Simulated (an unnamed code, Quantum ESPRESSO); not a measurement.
# puckered PAs, 1 layer: capacitance across a vacuum gap, part 2 of 5

How does the Fermi level of puckered PAs, 1 layer move as charge is added against a counter-electrode?

Quantum ESPRESSO 7.5; plane-wave DFT, LDA, GBRV ultrasoft pseudopotentials; geometry by the unnamed code with PAW datasets.

So far: Set-up; Geometry from the unnamed code.

## (3) Ground state: charge -0.0492 e

ESM with bc3 puts vacuum below and a metal electrode at the cell's upper end, z = c/2, which holds the counter charge and sets the zero of potential. tot_charge counts missing electrons, so a negative value adds electrons. The energies and forces that the log prints for charged cells are not used here.

Level of this step: plane-wave DFT, LDA, GBRV ultrasoft pseudopotentials (Quantum ESPRESSO 7.5).

q0.in reads:

```
&control
  prefix = 'q0'
  outdir = './out'
  pseudo_dir = './pseudo'
  calculation = 'scf'
  tprnfor = .true.
/
&system
  ibrav = 0
  nat = 4
  ntyp = 2
  ecutwfc = 40
  ecutrho = 200
  occupations = 'smearing'
  smearing = 'fd'
  degauss = 0.004
  assume_isolated = 'esm'
  esm_bc = 'bc3'
  tot_charge = -0.0492
/
&electrons
  conv_thr = 1e-08
  mixing_beta = 0.4
  electron_maxstep = 120
  mixing_mode = 'local-TF'
/
ATOMIC_SPECIES
  P   30.9738  p_lda_v1.5.uspp.F.UPF
  As  74.9216  as_lda_v1.uspp.F.UPF
CELL_PARAMETERS angstrom
  4.69217240104725 -0.00000000000000 -0.00000000000000
  -0.00000000000000 3.50033504501964 -0.00000000000000
  -0.00000000000000 -0.00000000000000 18.36000000000000
ATOMIC_POSITIONS crystal
  P   0.079324063225 0.000000000000 0.104063887042
  As  0.420675035191 0.500000000000 0.099468471117
  As  0.920675792308 0.000000000000 0.227328914504
  P   0.579325109275 0.500000000000 0.222733432541
K_POINTS automatic
  16 20 1 0 0 0
```

Started as:

```
$ OMP_NUM_THREADS=1 mpirun -n 4 pw.x -nk 4 -in q0.in > q0.out
```

What it wrote:

```text
Program PWSCF v.7.5 starts
[citation notice left out]

     Parallel version (MPI & OpenMP), running on       4 processor cores
     Number of MPI processes:                 4
     Threads/MPI process:                     1

     MPI processes distributed on     1 nodes
[...]
Current dimensions of program PWSCF are:
     Max number of different atomic species (ntypx) = 10
     Max number of k-points (npk) =  40000
     Max angular momentum in pseudopotentials (lmaxx) =  4
     Message from routine setup:
     using ibrav=0 with symmetry is DISCOURAGED, use correct ibrav instead

     K-points division:     npool     =       4
     Subspace diagonalization in iterative solution of the eigenvalue problem:
     a serial algorithm will be used

     G-vector sticks info
     --------------------
     sticks:   dense  smooth     PW     G-vecs:    dense   smooth      PW
     Sum         919     749    225                97015    69567   11377

     Using Slab Decomposition

     bravais-lattice index     =            0
     lattice parameter (alat)  =       8.8669  a.u.
     unit-cell volume          =    2034.9458 (a.u.)^3
     number of atoms/cell      =            4
     number of atomic types    =            2
     number of electrons       =        20.05
     number of Kohn-Sham states=           14
     kinetic-energy cutoff     =      40.0000  Ry
     charge density cutoff     =     200.0000  Ry
     scf convergence threshold =      1.0E-08
     mixing beta               =       0.4000
     number of iterations used =            8  local-TF  mixing
     Exchange-correlation= SLA  PZ   NOGX NOGC
                           (   1   1   0   0   0   0   0)

     Effective Screening Medium Method
     =================================
     Boundary Conditions: Vacuum-Slab-Metal
     total charge in unit cell        =  -0.0492
     grid points for fit at edges     =        4

     celldm(1)=   8.866921  celldm(2)=   0.000000  celldm(3)=   0.000000
     celldm(4)=   0.000000  celldm(5)=   0.000000  celldm(6)=   0.000000

     crystal axes: (cart. coord. in units of alat)
               a(1) = (   1.000000  -0.000000  -0.000000 )
               a(2) = (  -0.000000   0.745995  -0.000000 )
               a(3) = (  -0.000000  -0.000000   3.912900 )

     reciprocal axes: (cart. coord. in units 2 pi/alat)
               b(1) = (  1.000000  0.000000  0.000000 )
               b(2) = (  0.000000  1.340492  0.000000 )
               b(3) = (  0.000000  0.000000  0.255565 )

     PseudoPot. # 1 for P  read from file:
     ./pseudo/p_lda_v1.5.uspp.F.UPF
     Pseudo is Ultrasoft + core correction, Zval =  5.0
     Generated by new atomic code, or converted to UPF format
     Using radial grid of  903 points,  6 beta functions with:
                l(1) =   0
                l(2) =   0
                l(3) =   1
                l(4) =   1
                l(5) =   2
                l(6) =   2
     Q(r) pseudized with  8 coefficients,  rinner =    1.300   1.300   1.300
                                                       1.300   1.300

     PseudoPot. # 2 for As read from file:
     ./pseudo/as_lda_v1.uspp.F.UPF
     Pseudo is Ultrasoft + core correction, Zval =  5.0
     Generated by new atomic code, or converted to UPF format
     Using radial grid of  875 points,  6 beta functions with:
                l(1) =   0
                l(2) =   0
                l(3) =   1
                l(4) =   1
                l(5) =   2
                l(6) =   2
     Q(r) pseudized with  8 coefficients,  rinner =    1.300   1.300   1.300
                                                       1.300   1.300

     atomic species   valence    mass     pseudopotential
     P                 5.00    30.97380     P ( 1.00)
     As                5.00    74.92160     As( 1.00)

      2 Sym. Ops. (no inversion) found

   Cartesian axes

     site n.     atom                  positions (alat units)
         1        P      tau(   1) = (   0.0793241   0.0000000   0.4071916  )
         2        As     tau(   2) = (   0.4206750   0.3729973   0.3892102  )
         3        As     tau(   3) = (   0.9206758   0.0000000   0.8895152  )
         4        P      tau(   4) = (   0.5793251   0.3729973   0.8715336  )

     number of k points=    99  Fermi-Dirac smearing, width (Ry)=  0.0040
                       cart. coord. in units 2pi/alat
        k(    1) = (   0.0000000   0.0000000   0.0000000), wk =   0.0062500
        k(    2) = (   0.0000000   0.0670246   0.0000000), wk =   0.0125000
        k(    3) = (   0.0000000   0.1340492   0.0000000), wk =   0.0125000
        k(    4) = (   0.0000000   0.2010739   0.0000000), wk =   0.0125000
        k(    5) = (   0.0000000   0.2680985   0.0000000), wk =   0.0125000
        k(    6) = (   0.0000000   0.3351231   0.0000000), wk =   0.0125000
        k(    7) = (   0.0000000   0.4021477   0.0000000), wk =   0.0125000
        k(    8) = (   0.0000000   0.4691723   0.0000000), wk =   0.0125000
        k(    9) = (   0.0000000   0.5361969   0.0000000), wk =   0.0125000
        k(   10) = (   0.0000000   0.6032216   0.0000000), wk =   0.0125000
[...]
k(   99) = (  -0.5000000  -0.6702462   0.0000000), wk =   0.0062500

     Dense  grid:    97015 G-vectors     FFT dimensions: (  40,  30, 160)

     Smooth grid:    69567 G-vectors     FFT dimensions: (  36,  27, 144)

     Initial potential from superposition of free atoms

     starting charge      19.9993, renormalised to      20.0492

     negative rho (up, down):  1.531E-04 0.000E+00
     Starting wfcs are   16 randomized atomic wfcs

     Self-consistent Calculation

     iteration #  1     ecut=    40.00 Ry     beta= 0.40
     Davidson diagonalization with overlap
     ethr =  1.00E-02,  avg # of iterations =  3.1

     Threshold (ethr) on eigenvalues was too large:
     Diagonalizing with lowered threshold

     Davidson diagonalization with overlap
     ethr =  6.37E-04,  avg # of iterations =  6.4

     negative rho (up, down):  1.292E-04 0.000E+00

     total energy              =    -110.65652219 Ry
     estimated scf accuracy    <       0.10504481 Ry

     iteration #  2     ecut=    40.00 Ry     beta= 0.40
[...]
negative rho (up, down):  8.195E-04 0.000E+00

[...]
negative rho (up, down):  2.101E-04 0.000E+00

[...]
total energy              =    -110.68523326 Ry
     estimated scf accuracy    <       0.00464398 Ry

     iteration #  8     ecut=    40.00 Ry     beta= 0.40
[...]
negative rho (up, down):  1.575E-05 0.000E+00

[...]
total energy              =    -110.68418867 Ry
     estimated scf accuracy    <       0.00306887 Ry

     iteration #  9     ecut=    40.00 Ry     beta= 0.40
[...]
c_bands:  1 eigenvalues not converged
[...]
negative rho (up, down):  3.093E-06 0.000E+00

[...]
total energy              =    -110.68539832 Ry
     estimated scf accuracy    <       0.00046827 Ry

     iteration # 10     ecut=    40.00 Ry     beta= 0.40
[...]
c_bands:  1 eigenvalues not converged
     c_bands:  1 eigenvalues not converged
     c_bands:  2 eigenvalues not converged
     c_bands:  2 eigenvalues not converged
     c_bands:  1 eigenvalues not converged
     c_bands:  1 eigenvalues not converged
     c_bands:  1 eigenvalues not converged
     c_bands:  1 eigenvalues not converged
     c_bands:  1 eigenvalues not converged
     c_bands:  3 eigenvalues not converged
     c_bands:  1 eigenvalues not converged
     c_bands:  1 eigenvalues not converged
     c_bands:  1 eigenvalues not converged
     c_bands:  2 eigenvalues not converged
     c_bands:  1 eigenvalues not converged
     c_bands:  1 eigenvalues not converged
     c_bands:  1 eigenvalues not converged
     c_bands:  1 eigenvalues not converged
     c_bands:  1 eigenvalues not converged
     c_bands:  2 eigenvalues not converged
     c_bands:  1 eigenvalues not converged
[...]
negative rho (up, down):  2.787E-05 0.000E+00

[...]
total energy              =    -110.68644911 Ry
     estimated scf accuracy    <       0.00050334 Ry

     iteration # 11     ecut=    40.00 Ry     beta= 0.40
[...]
negative rho (up, down):  5.040E-04 0.000E+00

[...]
total energy              =    -110.68577936 Ry
     estimated scf accuracy    <       0.00158073 Ry

     iteration # 12     ecut=    40.00 Ry     beta= 0.40
[...]
c_bands:  1 eigenvalues not converged
[...]
negative rho (up, down):  7.085E-04 0.000E+00

[...]
total energy              =    -110.68733378 Ry
     estimated scf accuracy    <       0.00345127 Ry

     iteration # 13     ecut=    40.00 Ry     beta= 0.40
[...]
negative rho (up, down):  9.209E-05 0.000E+00

[...]
total energy              =    -110.68654479 Ry
     estimated scf accuracy    <       0.00429289 Ry

     iteration # 14     ecut=    40.00 Ry     beta= 0.40
[...]
negative rho (up, down):  1.740E-04 0.000E+00

[...]
total energy              =    -110.68584962 Ry
     estimated scf accuracy    <       0.00232129 Ry

[...]
iteration # 25     ecut=    40.00 Ry     beta= 0.40
[...]
negative rho (up, down):  3.528E-04 0.000E+00

[...]
total energy              =    -110.68632381 Ry
     estimated scf accuracy    <       0.00000018 Ry

     iteration # 26     ecut=    40.00 Ry     beta= 0.40
[...]
negative rho (up, down):  3.555E-04 0.000E+00

[...]
total energy              =    -110.68631962 Ry
     estimated scf accuracy    <       0.00000017 Ry

     iteration # 27     ecut=    40.00 Ry     beta= 0.40
[...]
negative rho (up, down):  3.515E-04 0.000E+00

[...]
total energy              =    -110.68631544 Ry
     estimated scf accuracy    <       0.00000016 Ry

     iteration # 28     ecut=    40.00 Ry     beta= 0.40
[...]
negative rho (up, down):  3.512E-04 0.000E+00

[...]
total energy              =    -110.68631493 Ry
     estimated scf accuracy    <       0.00000007 Ry

     iteration # 29     ecut=    40.00 Ry     beta= 0.40
[...]
negative rho (up, down):  3.506E-04 0.000E+00

[...]
total energy              =    -110.68631569 Ry
     estimated scf accuracy    <       0.00000002 Ry

     iteration # 30     ecut=    40.00 Ry     beta= 0.40
[...]
c_bands:  1 eigenvalues not converged
[...]
negative rho (up, down):  3.506E-04 0.000E+00

[...]
total energy              =    -110.68631533 Ry
     estimated scf accuracy    <       0.00000001 Ry

     iteration # 31     ecut=    40.00 Ry     beta= 0.40
[...]
negative rho (up, down):  3.502E-04 0.000E+00

[...]
total energy              =    -110.68631537 Ry
     estimated scf accuracy    <       0.00000001 Ry

     iteration # 32     ecut=    40.00 Ry     beta= 0.40
[...]
negative rho (up, down):  3.465E-04 0.000E+00

[...]
End of self-consistent calculation

          k = 0.0000 0.0000 0.0000 (  8637 PWs)   bands (ev):

   -17.4158 -15.2013 -12.1098  -8.5844  -8.0422  -7.1060  -5.9786  -4.6848
    -4.4048  -3.1205  -2.3280  -1.2765  -0.5899   0.1446

          k = 0.0000 0.0670 0.0000 (  8675 PWs)   bands (ev):

   -17.3895 -15.1741 -12.1282  -8.6097  -8.0281  -7.0823  -6.1254  -4.6720
    -4.5622  -3.1351  -2.3031  -1.0439  -0.3985  -0.0105

          k = 0.0000 0.1340 0.0000 (  8687 PWs)   bands (ev):

   -17.3107 -15.0930 -12.1879  -8.7010  -7.9815  -7.0117  -6.4810  -4.9279
    -4.6285  -3.1818  -2.2290  -0.4808  -0.4332   0.1181

          k = 0.0000 0.2011 0.0000 (  8677 PWs)   bands (ev):

   -17.1800 -14.9587 -12.3001  -8.8940  -7.8951  -6.9144  -6.8767  -5.3040
    -4.5750  -3.2679  -2.1069  -0.9934   0.3701   0.4857

          k = 0.0000 0.2681 0.0000 (  8691 PWs)   bands (ev):

   -16.9983 -14.7736 -12.4787  -9.2156  -7.7678  -7.2608  -6.7359  -5.5770
    -4.5307  -3.4025  -1.9405  -1.4974   0.4057   0.6637

          k = 0.0000 0.3351 0.0000 (  8693 PWs)   bands (ev):

   -16.7668 -14.5429 -12.7292  -9.6586  -7.6072  -7.5142  -6.5412  -5.7112
    -4.5351  -3.5917  -1.8909  -1.7393  -0.0342   0.1309

[...]
the Fermi energy is    -2.2058 ev

!    total energy              =    -110.68631459 Ry
     estimated scf accuracy    <          2.3E-09 Ry
     smearing contrib. (-TS)   =      -0.00032917 Ry
     internal energy E=F+TS    =    -110.68598542 Ry

     The total energy is F=E-TS. E is the sum of the following terms:
     one-electron contribution =   -1757.97747320 Ry
     hartree contribution      =     881.97917098 Ry
     xc contribution           =     -73.84972556 Ry
     ewald contribution        =     839.16204236 Ry

     convergence has been achieved in  32 iterations

     negative rho (up, down):  3.465E-04 0.000E+00

     Forces acting on atoms (cartesian axes, Ry/au):

     atom    1 type  1   force =     0.00457796    0.00000000    0.00557584
     atom    2 type  2   force =    -0.00453136    0.00000000    0.00676034
     atom    3 type  2   force =    -0.00501991    0.00000000   -0.00729281
     atom    4 type  1   force =     0.00497332    0.00000000   -0.00452958

     Total force =     0.015554     Total SCF correction =     0.000114

[...]
=------------------------------------------------------------------------------=
   JOB DONE.
=------------------------------------------------------------------------------=
[...]
```

Read from the output:

- Fermi energy: -2.206 eV
- vacuum line at the lower end of the cell, over the Fermi level: 4.221 eV
- slope of the potential above: -0.5387 eV/Å
- vacuum line at the upper end of the cell, over the Fermi level: 2.208 eV

The potential energy, planar mean oscillates, so the rows of the table below give means over windows of 1 Å about each position, cut where the curve ends. Its maxima inside the range that stand out by 2 % of the span (Å: eV): 1.8: 8.75, 3.0: -0.0108, 4.2: 8.77, 6.2: 3.64. Its minima: 1.1: -1.94, 2.4: -4.59, 3.6: -4.69, 4.8: -2.13.

Electrostatic potential energy of an electron; zero at the Fermi level. The potential energy, planar mean by z; means over each step:

| z (Å) | potential energy, planar mean (eV) |
| --- | --- |
| -9 | 4.22 |
| -8 | 4.22 |
| -7 | 4.22 |
| -6 | 4.22 |
| -5 | 4.22 |
| -4 | 4.22 |
| -3 | 4.22 |
| -2 | 4.22 |
| -1 | 4.20 |
| 0 | 3.87 |
| 1 | 0.778 |
| 2 | 3.35 |
| 3 | -1.60 |
| 4 | 3.33 |
| 5 | 0.718 |
| 6 | 3.51 |
| 7 | 3.36 |
| 8 | 2.84 |
| 9 | 2.42 |

The run needed 32 iterations to bring the estimated error under 1e-08 Ry.

Inside the slab this potential holds the local part of the pseudopotentials, which can be repulsive at the nuclei; only its value in the vacuum has a meaning of its own.

Gauss's law asks for a slope of 180.95 q/A = -0.542 eV/Å in the gap; the run gives -0.539.

## (4) Ground state: charge -0.0246 e

The charge is stepped; where the run before has converged, its density is the start.

q1.in is the input of step 3 with these lines changed:

```diff
@@ -1,3 +1,3 @@
 &control
-  prefix = 'q0'
+  prefix = 'q1'
   outdir = './out'
@@ -18,3 +18,3 @@
   esm_bc = 'bc3'
-  tot_charge = -0.0492
+  tot_charge = -0.0246
 /
@@ -25,2 +25,3 @@
   mixing_mode = 'local-TF'
+  startingpot = 'file'
 /
```

Started as:

```
$ cp -r out/q0.save out/q1.save
$ OMP_NUM_THREADS=1 mpirun -n 4 pw.x -nk 4 -in q1.in > q1.out
```

What it wrote:

```text
[banner, memory and clock lines left out]
Program PWSCF v.7.5 starts
[...]
Message from routine setup:
[...]
number of electrons       =        20.02
     number of Kohn-Sham states=           14
     kinetic-energy cutoff     =      40.0000  Ry
     charge density cutoff     =     200.0000  Ry
[...]
number of k points=    99  Fermi-Dirac smearing, width (Ry)=  0.0040
[...]
Dense  grid:    97015 G-vectors     FFT dimensions: (  40,  30, 160)
[...]
The initial density is read from file :
[...]
negative rho (up, down):  3.461E-04 0.000E+00
     Starting wfcs are   16 randomized atomic wfcs
[...]
negative rho (up, down):  3.044E-04 0.000E+00
[...]
estimated scf accuracy    <       0.01395419 Ry
[...]
negative rho (up, down):  7.872E-04 0.000E+00
[...]
estimated scf accuracy    <       0.00871637 Ry
[...]
negative rho (up, down):  5.522E-04 0.000E+00
[...]
estimated scf accuracy    <       0.00044814 Ry
[...]
negative rho (up, down):  3.328E-04 0.000E+00
[...]
estimated scf accuracy    <       0.00225323 Ry
[...]
negative rho (up, down):  8.367E-05 0.000E+00
[...]
estimated scf accuracy    <       0.00049118 Ry
[...]
negative rho (up, down):  7.366E-05 0.000E+00
[...]
estimated scf accuracy    <       0.00006535 Ry
[...]
negative rho (up, down):  1.022E-04 0.000E+00
[...]
estimated scf accuracy    <       0.00001623 Ry
[...]
negative rho (up, down):  9.673E-05 0.000E+00
[...]
estimated scf accuracy    <       0.00005260 Ry
[...]
negative rho (up, down):  1.473E-04 0.000E+00
[...]
estimated scf accuracy    <       0.00005089 Ry
[...]
negative rho (up, down):  2.563E-04 0.000E+00
[...]
estimated scf accuracy    <       0.00000917 Ry
[...]
negative rho (up, down):  2.492E-04 0.000E+00
[...]
estimated scf accuracy    <       0.00005721 Ry
[...]
negative rho (up, down):  2.886E-04 0.000E+00
[...]
estimated scf accuracy    <       0.00005991 Ry
[...]
negative rho (up, down):  3.171E-04 0.000E+00
[...]
estimated scf accuracy    <       0.00000764 Ry
[...]
negative rho (up, down):  3.272E-04 0.000E+00
[...]
estimated scf accuracy    <       0.00000900 Ry
[...]
negative rho (up, down):  3.375E-04 0.000E+00
[...]
estimated scf accuracy    <       0.00000222 Ry
[...]
negative rho (up, down):  3.411E-04 0.000E+00
[...]
estimated scf accuracy    <       0.00000006 Ry
[...]
negative rho (up, down):  3.398E-04 0.000E+00
[...]
estimated scf accuracy    <       0.00000063 Ry
[...]
negative rho (up, down):  3.448E-04 0.000E+00
[...]
estimated scf accuracy    <       0.00000062 Ry
[...]
negative rho (up, down):  3.516E-04 0.000E+00
[...]
estimated scf accuracy    <       0.00000031 Ry
[...]
negative rho (up, down):  3.516E-04 0.000E+00
[...]
estimated scf accuracy    <       0.00000010 Ry
[...]
negative rho (up, down):  3.673E-04 0.000E+00
[...]
the Fermi energy is    -3.2216 ev
!    total energy              =    -110.68132503 Ry
     estimated scf accuracy    <          9.5E-09 Ry
     smearing contrib. (-TS)   =      -0.00021369 Ry
     internal energy E=F+TS    =    -110.68111135 Ry
[...]
one-electron contribution =   -1756.55262451 Ry
     hartree contribution      =     880.54790924 Ry
     xc contribution           =     -73.83843843 Ry
     ewald contribution        =     839.16204236 Ry
     convergence has been achieved in  21 iterations
     negative rho (up, down):  3.673E-04 0.000E+00
[...]
Total force =     0.017062     Total SCF correction =     0.000165
[...]
```

This step gave:

```
Fermi energy                                                   : -3.222 eV
vacuum line at the lower end of the cell, over the Fermi level : 4.242 eV
slope of the potential above                                   : -0.2693 eV/Å
vacuum line at the upper end of the cell, over the Fermi level : 3.223 eV
```

The electrode's potential over the Fermi level goes from 2.208 to 3.223 eV, the far face's from 4.221 to 4.242 eV.

[end of part 2 of 5]

[Logs are printed without paths, hosts, clocks, repeated set-up lines and the standing remarks that a program may print on its own settings, such as how far it seeks lower states.]

[Hosts, paths, dates, database ids (printed as entryN), source tags and the programs' standing remarks are cut or masked in the printed files.]

[Maps of the electrostatic potential energy from the unnamed code leave out the sawtooth potential of an applied field or a dipole correction, so their vacuum need not be flat; planar profiles and work functions include it.]
